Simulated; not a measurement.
Computed results, one entry a study.

```
! title: 2H-NbSTe bilayer (2H stacking) in a perpendicular field
! method: plane-wave DFT, PBE-D4, built-in PAW (and 2 further levels or steps)
! program: unnamed code
! settings of one run: cutoff 420 eV, 18×18×1 k-mesh, smearing width 0.02585 eV, 2 layers, stack 2H-NbSTe bilayer (2H stacking)
! cost: 9 runs, 32 min in all on 4 threads of Arm Neoverse V2, shared host (the runs of this entry)
! notes: The program’s warnings: xc potential rough in thin density. There is no gap over 0.03 eV, with or without the field. The main runs have no spin polarisation; a magnetic state could lie lower and would change these results.
! gap without field: none
! work function, upper face: 5.53 eV
! step between the vacuum levels: 0.618 eV
! equivalent conductor thickness, atoms held: 12.2 Å
CELL_PARAMETERS angstrom
3.48877 0.00000 0.00000
-1.74439 3.02137 0.00000
0.00000 0.00000 27.86105
ATOMIC_POSITIONS crystal
Te 0.33333 0.66667 0.32303
Nb 0.00000 0.00000 0.39322
S 0.33333 0.66667 0.44430
Te 0.00000 0.00000 0.55567
Nb 0.33333 0.66667 0.62632
S 0.00000 0.00000 0.67697
```

[Logs are printed without paths, hosts, clocks, repeated set-up lines and the standing remarks that a program may print on its own settings, such as how far it seeks lower states.]

[Hosts, paths, dates, database ids (printed as entryN), source tags and the programs' standing remarks are cut or masked in the printed files.]

[Maps of the electrostatic potential energy from the program leave out the sawtooth potential of an applied field or a dipole correction, so their vacuum need not be flat; planar profiles and work functions include it.]
